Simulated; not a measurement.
# Simulated STM of Co(0001)-(2x2)-K surface alloy, part 2 of 3

What would an STM show on Co(0001)-(2x2)-K surface alloy at several biases?

Plane-wave DFT, PBEsol, built-in PAW (the session's first sound run).

So far, work function, upper face (eV): step 2 (relaxing the slab) 1.73.

**3. Band densities for the images**

This step: plane-wave DFT, PBEsol, built-in PAW; Tersoff-Hamann images.

In the Tersoff-Hamann model the current follows the density of the states between the Fermi level and the bias, at the tip's place. That density is a faint tail, so the mesh is dense, empty bands are added and converged tightly, and narrow windows give the spectrum.

input.yaml reads:

```yaml
crystal:
  lattice:
    - [5.02, 0.0, 0.0]
    - [2.51, 4.347447527, 0.0]
    - [0.0, 0.0, 24.63883]
  atoms:
    - { symbol: Co, position: [0.3333333333, 0.3333333333, 0.3449839136], spin: 1.7 }
    - { symbol: Co, position: [0.3333333333, 0.8333333333, 0.3449839136], spin: 1.7 }
    - { symbol: Co, position: [0.8333333333, 0.3333333333, 0.3449839136], spin: 1.7 }
    - { symbol: Co, position: [0.8333333333, 0.8333333333, 0.3449839136], spin: 1.7 }
    - { symbol: Co, position: [0.0, 0.0, 0.4276018788], spin: 1.7 }
    - { symbol: Co, position: [0.0, 0.5, 0.4276018788], spin: 1.7 }
    - { symbol: Co, position: [0.5, 0.0, 0.4276018788], spin: 1.7 }
    - { symbol: Co, position: [0.5, 0.5, 0.4276018788], spin: 1.7 }
    - { symbol: Co, position: [0.3375368939, 0.3375368939, 0.5081033056], spin: 1.7 }
    - { symbol: Co, position: [0.3375368939, 0.8249262122, 0.5081033056], spin: 1.7 }
    - { symbol: Co, position: [0.8249262122, 0.3375368939, 0.5081033056], spin: 1.7 }
    - { symbol: Co, position: [0.8333333333, 0.8333333333, 0.5057884228], spin: 1.7 }
    - { symbol: Co, position: [0.0019921165, 0.0019921165, 0.5822288971], spin: 1.7 }
    - { symbol: Co, position: [0.0019921165, 0.4960157669, 0.5822288971], spin: 1.7 }
    - { symbol: Co, position: [0.4960157669, 0.0019921165, 0.5822288971], spin: 1.7 }
    - { symbol: K, position: [0.5, 0.5, 0.6680285068] }
magnetization:
  spin_polarized: true
kpoints:
  mp_grid: { grid: [18, 18, 1] }
hamiltonian:
  xc: pbesol
scf:
  occupations: { method: fermi_dirac, width: 0.05 }
  convergence: { dr2_threshold: 1.0e-09 }
  n_extra_bands: 31
efield:
  axis: 3
  dipole_correction: true
  ramp_position: 0.97
  ramp_width: 0.06
output:
  band_densities:
    - { e_range: [-0.1, 0] }
    - { e_range: [-0.5, 0] }
    - { e_range: [-1.0, 0] }
    - { e_range: [0, 0.1] }
    - { e_range: [0, 0.5] }
    - { e_range: [0, 1.0] }
    - { e_range: [-2.0, -1.8] }
    - { e_range: [-1.8, -1.6] }
    - { e_range: [-1.6, -1.4] }
    - { e_range: [-1.4, -1.2] }
    - { e_range: [-1.2, -1.0] }
    - { e_range: [-1.0, -0.8] }
    - { e_range: [-0.8, -0.6] }
    - { e_range: [-0.6, -0.4] }
    - { e_range: [-0.4, -0.2] }
    - { e_range: [-0.2, 0.0] }
    - { e_range: [0.0, 0.2] }
    - { e_range: [0.2, 0.4] }
    - { e_range: [0.4, 0.6] }
    - { e_range: [0.6, 0.8] }
    - { e_range: [0.8, 1.0] }
    - { e_range: [1.0, 1.2] }
    - { e_range: [1.2, 1.4] }
    - { e_range: [1.4, 1.6] }
    - { e_range: [1.6, 1.8] }
    - { e_range: [1.8, 2.0] }
  band_residual_tolerance: 0.0001
  dos: { projected: true, e_range: [-5, 4] }
  write_potential: true
  write_density: true
  volumetric_format: npy
```

Command:

```bash
$ dft run input.yaml --threads 4 --pin off --max-ram 12288MiB --backend cpu --events-out ev --progress --plain --runs-dir out
```

Numbers of over 12 decimals in the logs are rounded to 6 here.

What it wrote:

```text
Warning: the band count 163 (scf.n_extra_bands) hosts the net moment |M| = 25.5000 μB (N_el = 264) but caps the reachable moment at 2·n_bands − N_el = 62.0000 μB, below the 174 bands that the automatic rule leaves for it — a moment growing past the seed, or the majority channel's smearing tail, pins there with fewer empty majority states than that count leaves; raise or omit scf.n_extra_bands unless the cap is intended
[...]
Crystal: 16 atoms, lattice volume = 537.722 Å³
Basis set: ecut = 420 eV, 10577 PW (Γ)
Bands: 163, of which v1, the nominal top of the filled ones, is band 132 counted from 1 (131 counted from 0)
Symmetry: 6 space group operations
k-points: 37 of 324 (time reversal used)
[...]
Starting moments: Σ|m| = 25.5 μB on 15 of 16 sites
[...]
SCF iter   1: F=—  HF=-77897.798696 eV  |F-HF|=—  |Δ(HF+E_count)|=         —  Δρ=5.41e-2 (↑1.74e-2 ↓5.41e-2)  dr2=2.99e1  dr2_m=4.64e0  M=26.943 μB ∫|m|=27.631 μB  β_m=1.00  ethr=3.10e-3  p=-0.000 e·Å  D=-3.21e-7 V/Å  ΔV_dip=0.00 eV  dr2_dipole=1.52e0  V_vac-E_F(+/−)=7.34/7.34 eV  ⟨swp⟩=8.5  Hψ=58216  notcnv=0  defer=235
[...]
SCF iter  18: F=-77903.614527 eV  HF=-77903.614527 eV  |F-HF|=7.13e-10  |Δ(HF+E_count)|=  5.24e-10  Δρ=1.85e-7 (↑1.02e-7 ↓1.85e-7)  dr2=4.30e-10  dr2_m=1.70e-11  M=25.113 μB ∫|m|=27.538 μB  ethr=1.00e-12  p=0.408 e·Å  D=1.37e-1 V/Å  ΔV_dip=-3.38 eV  dr2_dipole=1.91e-12  V_vac-E_F(+/−)=1.73/5.11 eV  ⟨swp⟩=14.6  Hψ=52339  notcnv=0
SCF 1 converged in 18 iterations: F = -77903.614527 eV  dr2 = 4.30e-10
[...]
NSCF: frozen V_eff on 37 k-points
efield: sawtooth ramp at fractional position 0.9700 (kept from the solve that this one continues, or follows in the run), width 0.0600; the density the first Hamiltonian is built on has a dipole p = 0.408 e·Å; the dipole correction subtracts the counter field D = 1.37e-1 V/Å, which shifts the + side's vacuum level by -3.38 eV against the − side's; the planar-averaged density in the ramp window peaks in size at 9.7e-6 e/Å³
SCF converged after 18 iterations
Magnetization: 25.1126 μB (144.5563 up, 119.4437 down)
Absolute magnetization: 27.5455 μB (∫|ρ↑−ρ↓|, with the PAW one-centre terms)
[...]
Per-site moments (μB) at R_I (Å): [(1.810018, 1.030734), (1.810018, 1.030734), (1.810018, 1.030734), (1.822838, 1.030734), (1.724515, 0.994386), (1.724515, 0.994386), (1.724515, 0.994386), (1.655667, 1.004465), (1.725652, 0.964385), (1.725652, 0.964385), (1.725652, 0.964385), (1.522969, 0.984635), (1.768544, 0.964385), (1.768544, 0.964385), (1.768544, 0.964385), (-0.019822, 1.353692)]
Free energy (F): -77903.614527 eV
[...]
Internal energy: -77903.486127 eV  (E = F + TS)
E sigma→0 (E₀):  -77903.550327 eV
Entropy (-TS):   -0.128400 eV (-8.025 meV/atom)
Fermi energy:    3.808297 eV
Dipole field:    D = 0.137334 V/Å  (p = 0.408107 e·Å, saw-weighted, corrected)
Work function:   Φ+ = 1.7292 eV   Φ− = 5.1130 eV
[...]
--- Band table (eV; the first three rows and the last of 74) ---
  k-point 0 ↑: bands = [... 128 lower, 2.9161, 2.9161, 3.0261, 3.0645, 3.0645, 3.1072, 3.1295, 3.1295, ... 27 higher]
  k-point 1 ↑: bands = [... 128 lower, 2.9105, 2.9163, 3.0188, 3.0525, 3.0544, 3.0843, 3.1073, 3.1313, ... 27 higher]
  k-point 2 ↑: bands = [... 128 lower, 2.8927, 2.9288, 2.9785, 2.9951, 2.9987, 3.0272, 3.0494, 3.0658, ... 27 higher]
  k-point 36 ↓: bands = [... 128 lower, 4.4011, 4.4159, 4.4835, 4.5150, 4.5544, 4.5545, 4.6423, 4.6577, ... 27 higher]
--- Band densities, each state counted as filled ---
  window                                       electrons  max residual (eV)  cut levels
  e_range: [-0.1, 0]                 0.206790 + 1.228395             2.5e-6           0
  e_range: [-0.5, 0]                 1.419753 + 7.367284             2.5e-6           0
  e_range: [-1, 0]                 11.558642 + 18.320988             2.5e-6           0
  e_range: [0, 0.1]                  0.203704 + 1.305556             4.4e-6           0
  e_range: [0, 0.5]                  1.345679 + 7.410494             2.3e-5           0
  e_range: [0, 1]                   2.759259 + 17.472222             3.8e-5           0
  e_range: [-2, -1.8]                3.231481 + 2.382716             2.2e-6           0
  e_range: [-1.8, -1.6]              4.145062 + 1.509259             2.0e-6           1
  e_range: [-1.6, -1.4]              3.879630 + 2.858025             2.0e-6           1
  e_range: [-1.4, -1.2]              3.962963 + 3.376543             2.2e-6           0
  e_range: [-1.2, -1]                3.879630 + 3.543210             2.1e-6           0
  e_range: [-1, -0.8]                5.089506 + 4.919753             2.3e-6           0
  e_range: [-0.8, -0.6]              4.114198 + 4.398148             2.3e-6           0
  e_range: [-0.6, -0.4]              1.277778 + 3.438272             2.3e-6           0
  e_range: [-0.4, -0.2]              0.574074 + 3.052469             2.2e-6           0
  e_range: [-0.2, 0]                 0.503086 + 2.512346             2.5e-6           0
  e_range: [0, 0.2]                  0.635802 + 2.706790             9.4e-6           0
  e_range: [0.2, 0.4]                0.450617 + 3.209877             9.9e-6           0
  e_range: [0.4, 0.6]                0.617284 + 3.003086             4.1e-5           0
  e_range: [0.6, 0.8]                0.500000 + 4.265432             3.0e-5           0
  e_range: [0.8, 1]                  0.555556 + 4.287037             2.8e-5           0
  e_range: [1, 1.2]                  0.682099 + 5.564815             2.0e-5           0
  e_range: [1.2, 1.4]                0.509259 + 2.416667             2.3e-5           0
  e_range: [1.4, 1.6]                0.719136 + 0.987654             5.3e-6           0
  e_range: [1.6, 1.8]                0.583333 + 0.956790             3.9e-6           0
  e_range: [1.8, 2]                  0.354938 + 0.768519             6.1e-6           0
```

Wall time 15 min (4 threads of Arm Neoverse V1, shared host); peak memory 6.8 GiB.

Numbers from this step:

- energy at zero smearing: -77903.5503 eV
- total moment: 25.11 μB
- work function, upper face: 1.729 eV
- work function, lower face: 5.113 eV
- dipole along the normal: 0.4081 e·Å
- decay constant at -0.1 V: 0.6151 Å⁻¹
- decay constant at -0.5 V: 0.6626 Å⁻¹
- decay constant at -1 V: 0.6911 Å⁻¹
- decay constant at +0.1 V: 0.5709 Å⁻¹
- decay constant at +0.5 V: 0.5467 Å⁻¹
- step between the vacuum levels: -3.384 eV

Tip height over the top atom over a1 and a2. Constant current at the density 5.447e-05 e/Å^3, sample bias +0.1 V.

Ten even steps from '_' (3.481 Å) to '@' (3.526 Å):
```
====--::::::::::--====--::::::::::--
------------------------::::....::::
::----==============----::::......::
::----==++++****++++==----::::....::
::--====++**######**++====--::::::::
::--====**##%%%%%%%%##**====--::::::
------==**##%%@@@@@@%%##**==--------
==----==++##%%@@@@@@@@%%##++==----==
====--==++**%%@@@@@@@@@@%%**++==--==
--------==++##%%@@@@@@@@%%##++==----
::::::::--==**##%%@@@@@@%%##**==--::
........::--==**##%%%%%%%%##**==--::
..______..::--==++**######**++==--::
..________..::--==++++****++++==--::
..__________..::--==============--::
::..________..::--------====--------
--::..______..::--==--------------==
==--::........::--====--::::::::--==
```
Columns: a1 from 0 to 0.944; rows upwards: a2 from 0 to 0.944.

Tip height over the top atom over a1 and a2. Constant current at the density 6.794e-05 e/Å^3, sample bias +0.1 V, tip polarisation 0.4 along the up spin.

Ten even steps from '0' (3.480 Å) to '9' (3.528 Å):
```
333222223332211122
233333333332211112
233444444433211111
223455665543221111
223456777654322111
223467788776432222
233467889887643322
333457899998754333
433456789998765433
333345789999875433
222234678898876432
111123467788776432
100012345677765432
100001234556655432
100000123444444432
210000123333333333
321000123333222333
432111123432222223
```
Columns: a1 from 0 to 0.944; rows upwards: a2 from 0 to 0.944.

Tip height over the top atom over a1 and a2. Constant current at the density 2.115e-05 e/Å^3, sample bias -0.1 V, tip polarisation 0.4 along the up spin.

Ten even steps from '_' (3.491 Å) to '@' (3.518 Å):
```
----::..........::----::..........::
::::::::::::::::::::::::....____....
....::::----------::::......______..
....::::--========--::::......____..
....::--==++++**++++==--::..........
....::--==++########++==--::........
::..::--==++##%%%%%%##++==--::..::::
--::::::==++##%%@@@@%%##++==::::::--
==--::::--++##%%@@@@@@%%##++--::::--
----::::--==++##%%@@@@%%##++==--::::
::::::..::--==**##%%%%%%##**==--::..
..........::--==++########++==--::..
__________..::--==++++++++++==--::..
____________..::----========----::..
..__________....::::::------::::::..
::..________..::::::::::::::::::::::
--::..______..::----::..........::--
==--::..____..::--==--::........::--
```
Columns: a1 from 0 to 0.944; rows upwards: a2 from 0 to 0.944.

Tip height over the top atom over a1 and a2. Constant current at the density 1.017e-04 e/Å^3, sample bias -0.5 V.

Ten even steps from '_' (3.487 Å) to '@' (3.512 Å):
```
==****##%%%%%%##****==--..______..--
::==++++**####**++++==::..________..
..::--==++******++==--::..__________
__..::--==++****++==--::..__________
____..::--==++**++==--::..__________
......::--==++****++==--::..........
::::::::--==++******++==--::::::::--
====------==++**####**++==------====
****++======++**######**++======++**
%%%%**++++++++****####****++++++++**
%%%%%%##**************************##
%%%%%%%%%%##****++++++++++++****##%%
%%@@@@@@%%%%##**++==========++**##%%
%%@@@@@@@@%%%%**++==--------==++**%%
%%@@@@@@@@@@%%##++==--::::::--==++##
%%%%@@@@@@@@%%%%**++--::....::--++**
%%%%%%@@@@@@%%%%%%**==::..__..::==**
**%%%%%%%%%%%%%%%%**==::..____..::==
```
Columns: a1 from 0 to 0.944; rows upwards: a2 from 0 to 0.944.

Density over a1 and a2. Constant height 3.5 Å over the top atom, sample bias +0.1 V, tip polarisation 0.4 along the up spin.

Values in units of 1e-5 e/Å³, 12 rows by 16 columns, each cell a mean:
```
6.8 6.8 6.8 6.7 6.7 6.7 6.7 6.8 6.8 6.8 6.7 6.7 6.7 6.7 6.7 6.7
6.7 6.8 6.8 6.8 6.8 6.8 6.8 6.8 6.8 6.8 6.7 6.7 6.7 6.7 6.7 6.7
6.7 6.8 6.8 6.8 6.9 6.9 6.9 6.9 6.8 6.8 6.8 6.7 6.7 6.7 6.7 6.7
6.7 6.8 6.8 6.8 6.9 6.9 6.9 6.9 6.9 6.9 6.8 6.8 6.8 6.7 6.7 6.7
6.8 6.8 6.8 6.8 6.9 6.9 7.0 7.0 7.0 6.9 6.9 6.9 6.8 6.8 6.8 6.8
6.8 6.8 6.8 6.8 6.9 6.9 7.0 7.0 7.0 7.0 6.9 6.9 6.8 6.8 6.8 6.8
6.8 6.8 6.8 6.8 6.8 6.9 6.9 7.0 7.0 7.0 7.0 6.9 6.9 6.8 6.8 6.8
6.7 6.7 6.7 6.7 6.8 6.8 6.9 6.9 6.9 7.0 6.9 6.9 6.9 6.8 6.8 6.7
6.7 6.7 6.7 6.7 6.7 6.7 6.8 6.8 6.9 6.9 6.9 6.9 6.9 6.8 6.8 6.7
6.7 6.7 6.7 6.7 6.7 6.7 6.7 6.8 6.8 6.8 6.8 6.8 6.8 6.8 6.8 6.7
6.7 6.7 6.7 6.7 6.7 6.7 6.7 6.8 6.8 6.8 6.8 6.8 6.8 6.8 6.8 6.8
6.8 6.8 6.7 6.7 6.7 6.7 6.7 6.8 6.8 6.8 6.7 6.7 6.7 6.7 6.8 6.8
```
Columns: a1 from 0 to 0.944; rows upwards: a2 from 0 to 0.944.

Local density of states 4 A over the top atom against energy, zero at the Fermi level; values in e/(Å³ eV):

```
energy (eV)  mean over the cell  over K (atom 16)  over Co (atom 13)
      -1.90              2.2e-6            2.8e-6             2.0e-6
      -1.70              6.9e-6            7.7e-6             6.7e-6
      -1.50              2.7e-5            2.8e-5             2.6e-5
      -1.30              1.8e-5            1.9e-5             1.7e-5
      -1.10              5.4e-5            5.5e-5             5.4e-5
      -0.90              7.7e-5            7.7e-5             7.7e-5
      -0.70              7.6e-5            7.6e-5             7.6e-5
      -0.50              1.3e-4            1.3e-4             1.3e-4
      -0.30              7.7e-5            8.0e-5             7.7e-5
      -0.10              1.4e-4            1.4e-4             1.4e-4
      -0.05              1.1e-4            1.2e-4             1.2e-4
       0.05              3.1e-4            3.2e-4             3.1e-4
       0.10              2.7e-4            2.8e-4             2.7e-4
       0.30              2.9e-4            2.9e-4             2.9e-4
       0.50              8.5e-4            8.8e-4             8.5e-4
       0.70             0.00150           0.00157            0.00150
       0.90             0.00368           0.00380            0.00368
       1.10             0.00610           0.00635            0.00607
       1.30             0.00608           0.00632            0.00606
       1.50             0.00569           0.00587            0.00568
       1.70             0.00715           0.00737            0.00714
       1.90             0.00436           0.00438            0.00439
```

Table of spin polarisation of the vacuum states at 4 A by energy, zero at the Fermi level:

```
energy (eV)  mean over the cell  over K (atom 16)  over Co (atom 13)
      -1.90               0.351             0.251              0.396
      -1.70              -0.192            -0.206             -0.183
      -1.50             -0.0881            -0.102            -0.0804
      -1.30              0.0952             0.118             0.0898
      -1.10              -0.352            -0.313             -0.362
      -0.90              -0.452            -0.432             -0.456
      -0.70              -0.742            -0.724             -0.747
      -0.50              -0.340            -0.319             -0.345
      -0.30             -0.0837           -0.0919            -0.0781
      -0.10              -0.132           -0.0852             -0.144
      -0.05              0.0141            0.0270             0.0125
       0.05               0.614             0.619              0.613
       0.10               0.618             0.627              0.617
       0.30               0.527             0.555              0.520
       0.50               0.132             0.136              0.134
       0.70             -0.0847           -0.0867            -0.0813
       0.90              -0.437            -0.431             -0.437
       1.10              0.0239            0.0382             0.0216
       1.30               0.154             0.167              0.152
       1.50              -0.118            -0.106             -0.120
       1.70              0.0956             0.108             0.0940
       1.90              -0.303            -0.206             -0.332
```

States from 0 to 0.5 eV. Table of planar mean of the window's density by height over the top atom:

```
height over the top atom (Å)  planar mean of the window's density (e/Å³)
                        1.50                                     0.00148
                        1.75                                     0.00127
                        2.00                                     0.00107
                        2.25                                      8.7e-4
                        2.50                                      7.0e-4
                        2.75                                      5.6e-4
                        3.00                                      4.4e-4
                        3.25                                      3.4e-4
                        3.50                                      2.6e-4
                        3.75                                      2.0e-4
                        4.00                                      1.5e-4
                        4.25                                      1.2e-4
                        4.50                                      8.8e-5
                        4.75                                      6.6e-5
                        5.00                                      4.9e-5
                        5.25                                      3.7e-5
                        5.50                                      2.7e-5
                        5.75                                      2.0e-5
                        6.00                                      1.4e-5
                        6.25                                      1.0e-5
                        6.50                                      7.5e-6
                        6.75                                      5.3e-6
```

Projected DOS per atom over height of the atomic layer and energy from the Fermi level. Layers: Co4 Co4 Co4 Co3 K from below.

Ten even steps from '0' (0.02 states/eV) to '9' (3.00 states/eV), each cell a mean:
```
00000
00000
00000
00000
00001
10101
23321
55551
43340
42330
33340
89990
98770
75570
65590
97690
66650
35540
44430
23420
23310
12210
```
Columns: height of the atomic layer (Å) from 8.5 to 16.5 (not evenly spaced); rows upwards: energy from the Fermi level (eV) from -4.97 to 3.92.

Spin density in the ca plane at fractional y = 0.496, with atoms of Co and K within 0.2 Å of it.

Ten even steps from '0' (0.0 e/Å³) to '9' (5.3 e/Å³), each cell a mean:
```
00000000341000000015200000000000000000000000
00000000000000000000000000000000000000000000
00000000000000000000000000000000000000000000
00000000000000000000000000000000000000000000
00000000000000000000000000000000000000000000
00000000341000000000000000000000000000000000
00000001681000000000000000000000000000000000
00000000110000000000000000000000000000000000
00000000000000000000000000000000000000000000
00000000000000000000000000000000000000000000
00000000000000000000000000000000000000000000
00000000110000000002100000000000000000000000
00000001781000000039500000000000000000000000
```
Columns run along c (16.0 Å, from fractional 0.30 to 0.95 of the cell), rows up along a (5.0 Å). Atoms in or near the plane, at fractional coordinates: Co at (0.43, 0.00), Co at (0.43, 0.50), Co at (0.58, 0.00), K at (0.67, 0.50).

Band density in the ca plane at fractional y = 0.496, with atoms of Co and K within 0.2 Å of it.

Values in Å⁻³, 7 rows by 16 columns, each cell a mean:
```
0.00 0.00 0.01 0.03 0.00 0.00 0.01 0.04 0.00 0.00 0.00 0.00 0.00 0.00 0.00 0.00
0.00 0.01 0.00 0.00 0.00 0.01 0.00 0.00 0.00 0.00 0.00 0.00 0.00 0.00 0.00 0.00
0.00 0.00 0.00 0.02 0.00 0.00 0.00 0.00 0.00 0.00 0.00 0.00 0.00 0.00 0.00 0.00
0.00 0.00 0.01 0.10 0.00 0.00 0.00 0.00 0.00 0.00 0.00 0.00 0.00 0.00 0.00 0.00
0.00 0.00 0.00 0.01 0.00 0.01 0.00 0.00 0.00 0.00 0.00 0.00 0.00 0.00 0.00 0.00
0.00 0.01 0.00 0.00 0.00 0.00 0.00 0.01 0.00 0.00 0.00 0.00 0.00 0.00 0.00 0.00
0.00 0.00 0.01 0.06 0.00 0.00 0.03 0.07 0.00 0.00 0.00 0.00 0.00 0.00 0.00 0.00
```
Columns run along c (16.0 Å, from fractional 0.30 to 0.95 of the cell), rows up along a (5.0 Å). Atoms in or near the plane, at fractional coordinates: Co at (0.43, 0.00), Co at (0.43, 0.50), Co at (0.58, 0.00), K at (0.67, 0.50).

(Part 2 of 3 ends here.)

[Logs are printed without paths, hosts, clocks, repeated set-up lines and the standing remarks that a program may print on its own settings, such as how far it seeks lower states.]

[Hosts, paths, dates, database ids (printed as entryN), source tags and the programs' standing remarks are cut or masked in the printed files.]
